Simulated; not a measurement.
# SnS2/MgBr2: band offsets and transmission through a thin layer

Aim: the band alignment of SnS2/MgBr2 and what a thin layer of the second crystal passes. The lead is SnS2 1T layers and the layer set into it MgBr2 1T layers, on a common net of side 3.83 Å (+4.1 % and +0.0 % against typed lattice constants near PBE's). Layer spacings come from each crystal relaxed along the normal on that net, and the joins take the mean spacing. The first steps treat the bulk crystals alone.

Main program and level: unnamed code; PBE+D3(BJ) DFT, plane waves, PAW files, in the first sound run; inputs show where later runs differ.

The structure was built from a prototype and need not be the compound's stable phase.

**1. The structure**

It takes space group P-3m1 (No. 164, trigonal). The conventional cell has a = 3.830 Å, b = 3.830 Å, c = 6.260 Å, α = 90.00°, β = 90.00°, γ = 120.00°. Br has 3 Mg at 2.67 Å nearest. Mg has 6 Br at 2.67 Å nearest. Farther neighbours and most contacts between anions are not listed.

**2. Relaxing along the normal, strain 0, crystal MgBr2 1T layers**

The crystal is held to the common net and relaxed along the normal.

File input.yaml:

```yaml
crystal:
  lattice:
    - [3.83, 0.0, 0.0]
    - [-1.915, 3.3168772965, 0.0]
    - [0.0, 0.0, 6.26]
  atoms:
    - { symbol: Br, position: [0.3333333333, 0.6666666667, 0.0] }
    - { symbol: Mg, position: [0.0, 0.0, 0.2396166134] }
    - { symbol: Br, position: [0.6666666667, 0.3333333333, 0.4792332268] }
kpoints:
  mp_grid: { grid: [8, 8, 4] }
scf:
  occupations: { method: fixed }
  max_iter: 120
hamiltonian:
  xc: pbe
  dispersion: d3bj
output: {}
relax:
  f_tol: 0.01
  max_steps: 40
  cell: { fix: [a, b, angles] }
```

Run with:

```bash
dft run input.yaml --threads 4 --pin off --max-ram 10240MiB --backend cpu --events-out ev --progress --plain --runs-dir out
```

Numbers of over 12 decimals in the logs are rounded to 6 here.

The log of the run:

```text
Engine: dft, x86_64-unknown-linux-gnu
Pseudopotentials: kind: paw
Pseudopotential: Br, paw, valence charge 7, recommended cutoff 420 eV (normal), Br.paw
Pseudopotential: Mg, paw, valence charge 10, recommended cutoff 420 eV (normal), Mg.paw
Functional definition: PBE
  parameter kappa = 0.804
  parameter beta = 0.066725
  exchange = pbe_x(kappa = kappa, mu = beta*pi^2/3)
  correlation = pbe_c(beta = beta)
Crystal: 3 atoms, lattice volume = 79.525 Å³
Basis set: ecut = 420 eV, 1545 PW (Γ), exchange–correlation on 54×54×90 points (8 copies of the dense FFT grid, shifted against one another)
Bands: 16, of which v1, the nominal top of the filled ones, is band 12 counted from 1 (11 counted from 0)
Symmetry: 12 space group operations
Space group: P-3m1 (ITA 164), of the structure as read, at distance tolerance 4.3e-5 Å
k-points: 35 of 256
Non-local potential: Br, projectors of the file, l = 0: 2, l = 1: 2, l = 2: 2
Non-local potential: Mg, projectors of the file, l = 0: 3, l = 1: 2, l = 2: 1
PAW form: soft (Blöchl's): semilocal exchange-correlation on the pseudo side does not see the compensation charge
PAW one-centre angular grid: Br, 110 points (default); XC on 64 Gauss nodes
PAW one-centre angular grid: Mg, 110 points (default); XC on 64 Gauss nodes
Initial density: superposition of atomic densities (neutral atoms: chi_scale 0, normalization atom), corrected by the library's trained network
Initial wavefunctions: pseudopotential atomic-orbital guess
Functional: x = pbe(κ = 0.804, μ = 0.219515), c = pbe(β = 0.066725)
SCF iter   1: F=—  HF=-7495.428073 eV  |F-HF|=—  |Δ(HF+E_count)|=         —  Δρ=5.04e-4  dr2=1.91e-4  ethr=1.77e-3  ⟨swp⟩=5.7  Hψ=2825  notcnv=0  defer=63
preconditioner: auto → Resta (q_TF=auto, 2.234 Å⁻¹)  ε∞=3.0  [insulator: Δε(μ)=4.342 eV  Ē_g=11.925 eV  n_scr=22 (ndim 8)  ℏωp=16.7 eV  f_vac=0.036  ε∞_Penn≈3.0]
SCF iter   2: F=—  HF=-7495.427870 eV  |F-HF|=—  |Δ(HF+E_count)|=   2.03e-4  Δρ=3.21e-4  dr2=6.92e-5  ethr=7.98e-7  ⟨swp⟩=3.2  Hψ=1575  notcnv=0  defer=70
SCF iter   3: F=—  HF=-7495.427915 eV  |F-HF|=—  |Δ(HF+E_count)|=   4.44e-5  Δρ=1.06e-4  dr2=7.74e-6  ethr=2.88e-7  ⟨swp⟩=2.0  Hψ=902  notcnv=0  defer=70
SCF iter   4: F=—  HF=-7495.427915 eV  |F-HF|=—  |Δ(HF+E_count)|=   4.34e-8  Δρ=4.58e-5  dr2=1.21e-6  ethr=3.22e-8  ⟨swp⟩=2.5  Hψ=964  notcnv=0  defer=70
iter 5 did not close the SCF: its close was put off for the readings that it lacked (scf_convergence_deferred on its scf_iter line)
SCF iter   5: F=-7495.427915 eV  HF=-7495.427915 eV  |F-HF|=1.39e-8  |Δ(HF+E_count)|=   2.15e-7  Δρ=5.57e-6  dr2=2.21e-8  ethr=5.03e-9  ⟨swp⟩=2.0  Hψ=805  notcnv=0  defer=70
SCF iter   6: F=-7495.427915 eV  HF=-7495.427915 eV  |F-HF|=7.49e-10  |Δ(HF+E_count)|=   1.93e-8  Δρ=1.15e-6  dr2=1.42e-9  ethr=9.21e-11  ⟨swp⟩=2.8  Hψ=2051  notcnv=0
SCF 1 converged in 6 iterations: F = -7495.427915 eV  dr2 = 1.42e-9
  greatest PAW one-centre occupation: 1.000 electrons in one spin orbital (limit 2), on the Mg atom at site 1 (counted from 0), in its partial waves of l = 0
relax step   1: F+E_penalty+E_count = -7495.42791486 eV  Δ(F+E_penalty+E_count) = +0.000e0 eV  max|allowed force component| = 4.802e-2 eV/Å  Δτ_max = 0.0000 Å  P = +0.044 GPa  Ω = 79.525 Å³  fix = [a, b, alpha, beta, gamma]  reactions: a -0.066, b -0.066 GPa  (6 SCF iters, dr2 threshold 1.00e-7 eV, accepted)
Crystal: 3 atoms, lattice volume = 79.487 Å³
Initial density: handed on by an earlier stage of this run
Initial wavefunctions: those handed on with the density
iter 1 solved again at ethr=7.57e-7 eV; its pass at ethr=3.10e-3 eV (dr2=1.82e-4 eV) is discarded
SCF iter   1: F=—  HF=-7495.427777 eV  |F-HF|=—  |Δ(HF+E_count)|=         —  Δρ=4.59e-4  dr2=1.91e-4  ethr=7.57e-7  ⟨swp⟩=2.4  Hψ=2927  notcnv=0  defer=35
automatic band count: iteration 1 solves 15 bands in place of 16: the levels show a gap, and the empty bands left out lie too high to hold charge; the band table lists the bands solved (type scf.n_extra_bands for more)
preconditioner: auto → Resta (q_TF=auto, 2.235 Å⁻¹)  ε∞=3.1  [insulator: Δε(μ)=4.309 eV  Ē_g=11.425 eV  n_scr=22 (ndim 8)  ℏωp=16.7 eV  f_vac=0.034  ε∞_Penn≈3.1]
SCF iter   2: F=—  HF=-7495.427737 eV  |F-HF|=—  |Δ(HF+E_count)|=   4.03e-5  Δρ=2.51e-4  dr2=5.67e-5  ethr=7.57e-7  ⟨swp⟩=2.1  Hψ=741  notcnv=0  defer=35
SCF iter   3: F=—  HF=-7495.427727 eV  |F-HF|=—  |Δ(HF+E_count)|=   9.43e-6  Δρ=4.00e-5  dr2=2.15e-6  ethr=2.36e-7  ⟨swp⟩=2.0  Hψ=805  notcnv=0  defer=32
SCF iter   4: F=-7495.427728 eV  HF=-7495.427728 eV  |F-HF|=1.30e-7  |Δ(HF+E_count)|=   5.39e-7  Δρ=1.26e-5  dr2=1.39e-7  ethr=7.19e-10  ⟨swp⟩=3.9  Hψ=2574  notcnv=0
SCF 2 converged in 4 iterations: F = -7495.427728 eV  dr2 = 1.39e-7
relax step   2: F+E_penalty+E_count = -7495.42772809 eV  Δ(F+E_penalty+E_count) = +1.868e-4 eV  max|allowed force component| = 5.906e-2 eV/Å  Δτ_max = 0.0166 Å  P = -0.297 GPa  Ω = 79.487 Å³  energy of the carried Pulay correction = +2.381e-6 eV  fix = [a, b, alpha, beta, gamma]  (4 SCF iters, dr2 threshold 1.73e-7 eV, rejected (line search))
Crystal: 3 atoms, lattice volume = 79.572 Å³
iter 1 solved again at ethr=3.11e-7 eV; its pass at ethr=3.10e-3 eV (dr2=7.47e-5 eV) is discarded
SCF iter   1: F=—  HF=-7495.428282 eV  |F-HF|=—  |Δ(HF+E_count)|=         —  Δρ=2.78e-4  dr2=7.40e-5  ethr=3.11e-7  ⟨swp⟩=3.3  Hψ=3176  notcnv=0  defer=35
automatic band count: iteration 1 solves 15 bands in place of 16: the levels show a gap, and the empty bands left out lie too high to hold charge; the band table lists the bands solved (type scf.n_extra_bands for more)
preconditioner: auto → Resta (q_TF=auto, 2.234 Å⁻¹)  ε∞=3.1  [insulator: Δε(μ)=4.336 eV  Ē_g=11.445 eV  n_scr=22 (ndim 8)  ℏωp=16.7 eV  f_vac=0.036  ε∞_Penn≈3.1]
SCF iter   2: F=—  HF=-7495.428270 eV  |F-HF|=—  |Δ(HF+E_count)|=   1.17e-5  Δρ=1.49e-4  dr2=1.93e-5  ethr=3.08e-7  ⟨swp⟩=2.1  Hψ=716  notcnv=0  defer=32
SCF iter   3: F=—  HF=-7495.428266 eV  |F-HF|=—  |Δ(HF+E_count)|=   4.15e-6  Δρ=2.46e-5  dr2=8.05e-7  ethr=8.04e-8  ⟨swp⟩=2.7  Hψ=808  notcnv=0  defer=6
SCF iter   4: F=—  HF=-7495.428263 eV  |F-HF|=—  |Δ(HF+E_count)|=   3.00e-6  Δρ=6.88e-6  dr2=4.51e-8  ethr=3.35e-9  ⟨swp⟩=2.5  Hψ=804  notcnv=0
SCF iter   5: F=—  HF=-7495.428263 eV  |F-HF|=—  |Δ(HF+E_count)|=   5.11e-8  Δρ=1.66e-6  dr2=1.74e-9  ethr=1.88e-10  ⟨swp⟩=2.1  Hψ=881  notcnv=0
SCF iter   6: F=—  HF=-7495.428263 eV  |F-HF|=—  |Δ(HF+E_count)|=   2.00e-9  Δρ=3.38e-7  dr2=7.43e-11  ethr=7.24e-12  ⟨swp⟩=2.0  Hψ=942  notcnv=0
SCF iter   7: F=-7495.428263 eV  HF=-7495.428263 eV  |F-HF|=1.18e-11  |Δ(HF+E_count)|=  2.78e-10  Δρ=7.69e-8  dr2=5.07e-12  ethr=1.00e-12  ⟨swp⟩=7.0  Hψ=2746  notcnv=0
SCF 3 converged in 7 iterations: F = -7495.428263 eV  dr2 = 5.07e-12
relax step   3: F+E_penalty+E_count = -7495.42826311 eV  Δ(F+E_penalty+E_count) = -3.482e-4 eV  max|allowed force component| = 8.585e-5 eV/Å  Δτ_max = 0.0065 Å  P = -0.120 GPa  Ω = 79.572 Å³  energy of the carried Pulay correction = -3.005e-6 eV  fix = [a, b, alpha, beta, gamma]  reactions: a -0.188, b -0.188 GPa  (7 SCF iters, accepted)
Initial wavefunctions: pseudopotential atomic-orbital guess (no wavefunctions were taken with the density)
iter 1 solved again at ethr=7.55e-7 eV; its pass at ethr=3.10e-3 eV (dr2=1.81e-4 eV) is discarded
SCF iter   1: F=—  HF=-7495.428265 eV  |F-HF|=—  |Δ(HF+E_count)|=         —  Δρ=1.59e-6  dr2=1.08e-9  ethr=7.55e-7  ⟨swp⟩=3.3  Hψ=4328  notcnv=0  defer=70
eigensolver tolerance schedule: the retry pair's looser diagonalisation over-reported the residual by 167639.28 of it (diagonalisation noise at an unbounded share of the residual, at the tolerance the schedule requests for it); recorded, not acted on — ethr = c·dr2/N_el stays at c = 1.0e-1
preconditioner: auto → Resta (q_TF=auto, 2.234 Å⁻¹)  ε∞=3.0  [insulator: Δε(μ)=4.334 eV  Ē_g=11.909 eV  n_scr=22 (ndim 8)  ℏωp=16.7 eV  f_vac=0.036  ε∞_Penn≈3.0]
SCF iter   2: F=—  HF=-7495.428268 eV  |F-HF|=—  |Δ(HF+E_count)|=   2.82e-6  Δρ=9.60e-7  dr2=4.33e-10  ethr=4.51e-12  ⟨swp⟩=4.5  Hψ=1708  notcnv=0  defer=69
SCF iter   3: F=—  HF=-7495.428268 eV  |F-HF|=—  |Δ(HF+E_count)|=  1.44e-10  Δρ=6.06e-7  dr2=1.50e-10  ethr=1.80e-12  ⟨swp⟩=2.3  Hψ=766  notcnv=0  defer=69
SCF iter   4: F=-7495.428268 eV  HF=-7495.428268 eV  |F-HF|=1.82e-12  |Δ(HF+E_count)|=  2.18e-11  Δρ=6.63e-8  dr2=1.53e-12  ethr=1.00e-12  ⟨swp⟩=5.5  Hψ=3088  notcnv=0
SCF 4 converged in 4 iterations: F = -7495.428268 eV  dr2 = 1.53e-12
relax step   4: F+E_penalty+E_count = -7495.42826767 eV  Δ(F+E_penalty+E_count) = -4.562e-6 eV  max|allowed force component| = 8.780e-5 eV/Å  Δτ_max = 0.0000 Å  P = -0.120 GPa  Ω = 79.572 Å³  fix = [a, b, alpha, beta, gamma]  reactions: a -0.188, b -0.188 GPa  stress off target by 1.59e-2 GPa on what of the cell is left free  SCF on the basis re-selected at this cell (its energy is not comparable with the rows above)  (4 SCF iters)
basis re-selected at this cell: Δ(F+E_penalty+E_count) = -4.562e-6 eV, ΔP = -0.000 GPa vs the last step (what re-selecting the basis moved, of the pressure what is left beyond the Pulay correction that the steps carried, after the strain that the cell walked since its last selection, with what the two solves' SCF thresholds leave and, on support functions, any second-order correction that the steps lacked; it is no m [...]
SCF converged after 4 iterations
Free energy (F): -7495.428268 eV
Harris-Foulkes:  -7495.428268 eV  (|F-HF|=1.82e-12)
Internal energy: -7495.428268 eV  (E = F + TS)
E sigma→0 (E₀):  -7495.428268 eV
Fermi energy:    2.770685 eV
--- Per-component energies (eV) ---
  E_band       = -401.425550
  E_kinetic    = 344.341801
  E_local      = -2380.060246  (includes V_loc(G=0)·N_el)
  E_nonlocal   = 236.169704
  E_hartree    = 848.099228
  E_xc         = -558.988657
  E_vxc        = -245.845819  (∫ρ·V_xc dr)
  E_paw        = -4786.204886  (= ΣΔE_a)
  E_vpaw       = -52.229452  (= ΣTr[D̂ρ^β])
  E_aug_tail   = -0.000006  (compensation charges beyond the density's cutoff)
  E_ewald      = -1198.002579
  E_disp       = -0.782627  (pairwise vdW)
  E_smearing   = -0.000000  (= −TS)
  E_closure    = -0.000000  (closes the sum)
  Σ components = -7495.428268   (vs F -7495.428268, Δ=0.00e0)
--- Forces (eV/Å), atoms counted from 1 ---
  atom   1  Br     0.00000000    -0.00000000     0.00008780
  atom   2  Mg     0.00000000    -0.00000000     0.00000000
  atom   3  Br     0.00000000     0.00000000    -0.00008780
  max |Σ_I F_I| component: 9.25e-18 eV/Å
--- Stress (GPa, compression-positive) ---
       -0.188138       0.000000      -0.000000
        0.000000      -0.188138       0.000000
        0.000000       0.000000       0.015917
  P = ⅓ Tr σ = -0.1201 GPa (-1.201 kbar)
--- Relaxed structure (3 steps of the walk, 2 accepted, 1 SCFs on fresh bases) ---
  F+E_penalty+E_count = -7495.42826767 eV   max|allowed force component| = 8.780e-5 eV/Å   (the final SCF, on the basis selected at the relaxed cell)
  cell:  # Å, volume = 79.5719 Å³
    - [3.830000, 0, 0.0]
    - [-1.915000, 3.316877, 0.0]
    - [0.0, 0.0, 6.263708]
  atoms:
    - { symbol: Br, position: [0.333333, 0.666667, -0.0010352] }
    - { symbol: Mg, position: [0, 0, 0.2396166134] }
    - { symbol: Br, position: [0.666667, 0.333333, 0.480268] }
```

Wall time 0.92 s (4 threads of AMD EPYC 9R45, shared host); peak memory 0.43 GiB; 3 s of CPU time.

Step by step:

```
step  energy less that of the first step (eV)  largest force component (eV/Å)  pressure (GPa)  volume (Å³)
   1                                   0.0000                          0.0480            0.04        79.52
   2                                   0.0002                          0.0591           -0.30        79.49
   3                                  -0.0003                          0.0001           -0.12        79.57
  4*                                  -0.0004                          0.0001           -0.12        79.57
```

Relaxation steps marked * repeat the geometry before them on a plane-wave basis chosen anew for their cell, so energy and pressure can jump there. Relaxation step 2 was tried and not accepted.

Forces are held to the 12 operations that the run works with; a distortion that breaks them can't arise in this run.

```
conventional cell, symmetrised  before  after  change
                         a (Å)   3.830  3.830  +0.0 %
                         b (Å)   3.830  3.830  +0.0 %
                         c (Å)   6.260  6.264  +0.1 %
              volume (Å³/atom)   26.51  26.52  +0.1 %
```

Final coordinates:

```xyz
3
Lattice="3.8300 0.0000 0.0000 -1.9150 3.3169 0.0000 0.0000 0.0000 6.2637" Properties=species:S:1:pos:R:3 pbc="T T T"
Br    0.0000    2.2113   -0.0065
Mg    0.0000    0.0000    1.5009
Br    1.9150    1.1056    3.0083
```

This step gave:

- free energy: -7495.4283 eV
- Fermi energy: 2.771 eV
- pressure: -0.1201 GPa

**3. Band edges, strain 0, crystal MgBr2 1T layers**

This step: PBE DFT, plane waves, PAW files.

The band edges of this cell are searched, off the mesh as well.

File input.yaml:

```yaml
crystal:
  lattice:
    - [3.83, 0.0, 0.0]
    - [-1.915, 3.3168772965, 0.0]
    - [0.0, 0.0, 6.2637084095]
  atoms:
    - { symbol: Br, position: [0.3333333333, 0.6666666667, -0.0010351976] }
    - { symbol: Mg, position: [0.0, 0.0, 0.2396166134] }
    - { symbol: Br, position: [0.6666666667, 0.3333333333, 0.4802684244] }
kpoints:
  mp_grid: { grid: [8, 8, 4] }
  band_path: { path: [VBM, CBM], npoints: 24 }
scf:
  occupations: { method: fixed }
  max_iter: 120
hamiltonian:
  xc: pbe
output:
  eigenvalues: true
checkpoint:
  write: MgBr2.run
  compress: false
  write_wavefunctions: false
```

The log of the run:

```text
[...]
Crystal: 3 atoms, lattice volume = 79.572 Å³
Basis set: ecut = 420 eV, 1545 PW (Γ)
Bands: 16, of which v1, the nominal top of the filled ones, is band 12 counted from 1 (11 counted from 0)
Symmetry: 12 space group operations
[...]
k-points: 35 of 256
[...]
SCF iter   1: F=—  HF=-7494.645852 eV  |F-HF|=—  |Δ(HF+E_count)|=         —  Δρ=5.13e-4  dr2=1.93e-4  ethr=1.77e-3  ⟨swp⟩=5.7  Hψ=2822  notcnv=0  defer=63
[...]
SCF iter   6: F=-7494.645715 eV  HF=-7494.645715 eV  |F-HF|=7.22e-10  |Δ(HF+E_count)|=   2.15e-8  Δρ=1.00e-6  dr2=9.94e-10  ethr=1.37e-10  ⟨swp⟩=5.7  Hψ=2504  notcnv=0
SCF 1 converged in 6 iterations: F = -7494.645715 eV  dr2 = 9.94e-10
[...]
NSCF: frozen V_eff on 34 k-points
[...]
SCF converged after 6 iterations
Free energy (F): -7494.645715 eV
[...]
Internal energy: -7494.645715 eV  (E = F + TS)
E sigma→0 (E₀):  -7494.645715 eV
Fermi energy:    2.770703 eV
[...]
--- Band table (eV; the first three rows and the last of 35) ---
  k-point 0: bands = [... 8 lower, 2.1939, 2.6044, 2.6044, 2.7707, 7.1047, 8.6889, 11.6299, 11.6299]
  k-point 1: bands = [... 8 lower, 2.2312, 2.2312, 2.5648, 2.5648, 7.6843, 8.7249, 11.5301, 11.5301]
  k-point 2: bands = [... 8 lower, 2.2807, 2.2807, 2.5132, 2.5132, 8.3115, 8.6915, 11.4501, 11.4501]
  k-point 34: bands = [... 8 lower, 0.3303, 0.8465, 2.1699, 2.2347, 9.1654, 10.0963, 10.3697, 12.1469]
```

Run time: 0.63 s. Hardware: 4 threads; peak memory 0.4 GiB; 1.9 s of CPU time.

This step gave:

- free energy: -7494.6457 eV
- gap on the k-mesh: 4.334 eV
- gap on path: 4.334 eV, by band count; negative where bands overlap
- edge places on path: 0, 0 1/A along the path

Levels at VBM (eV): -3.45, -0.58, -0.58, -0.17, -0.17, 0.00, 4.33, 5.92.

The searched edges give 4.33 eV, as on the mesh.

(Continued in part 2 of 5.)

[Logs are printed without paths, hosts, clocks, repeated set-up lines and the standing remarks that a program may print on its own settings, such as how far it seeks lower states.]

[Hosts, paths, dates, database ids (printed as entryN), source tags and the programs' standing remarks are cut or masked in the printed files.]
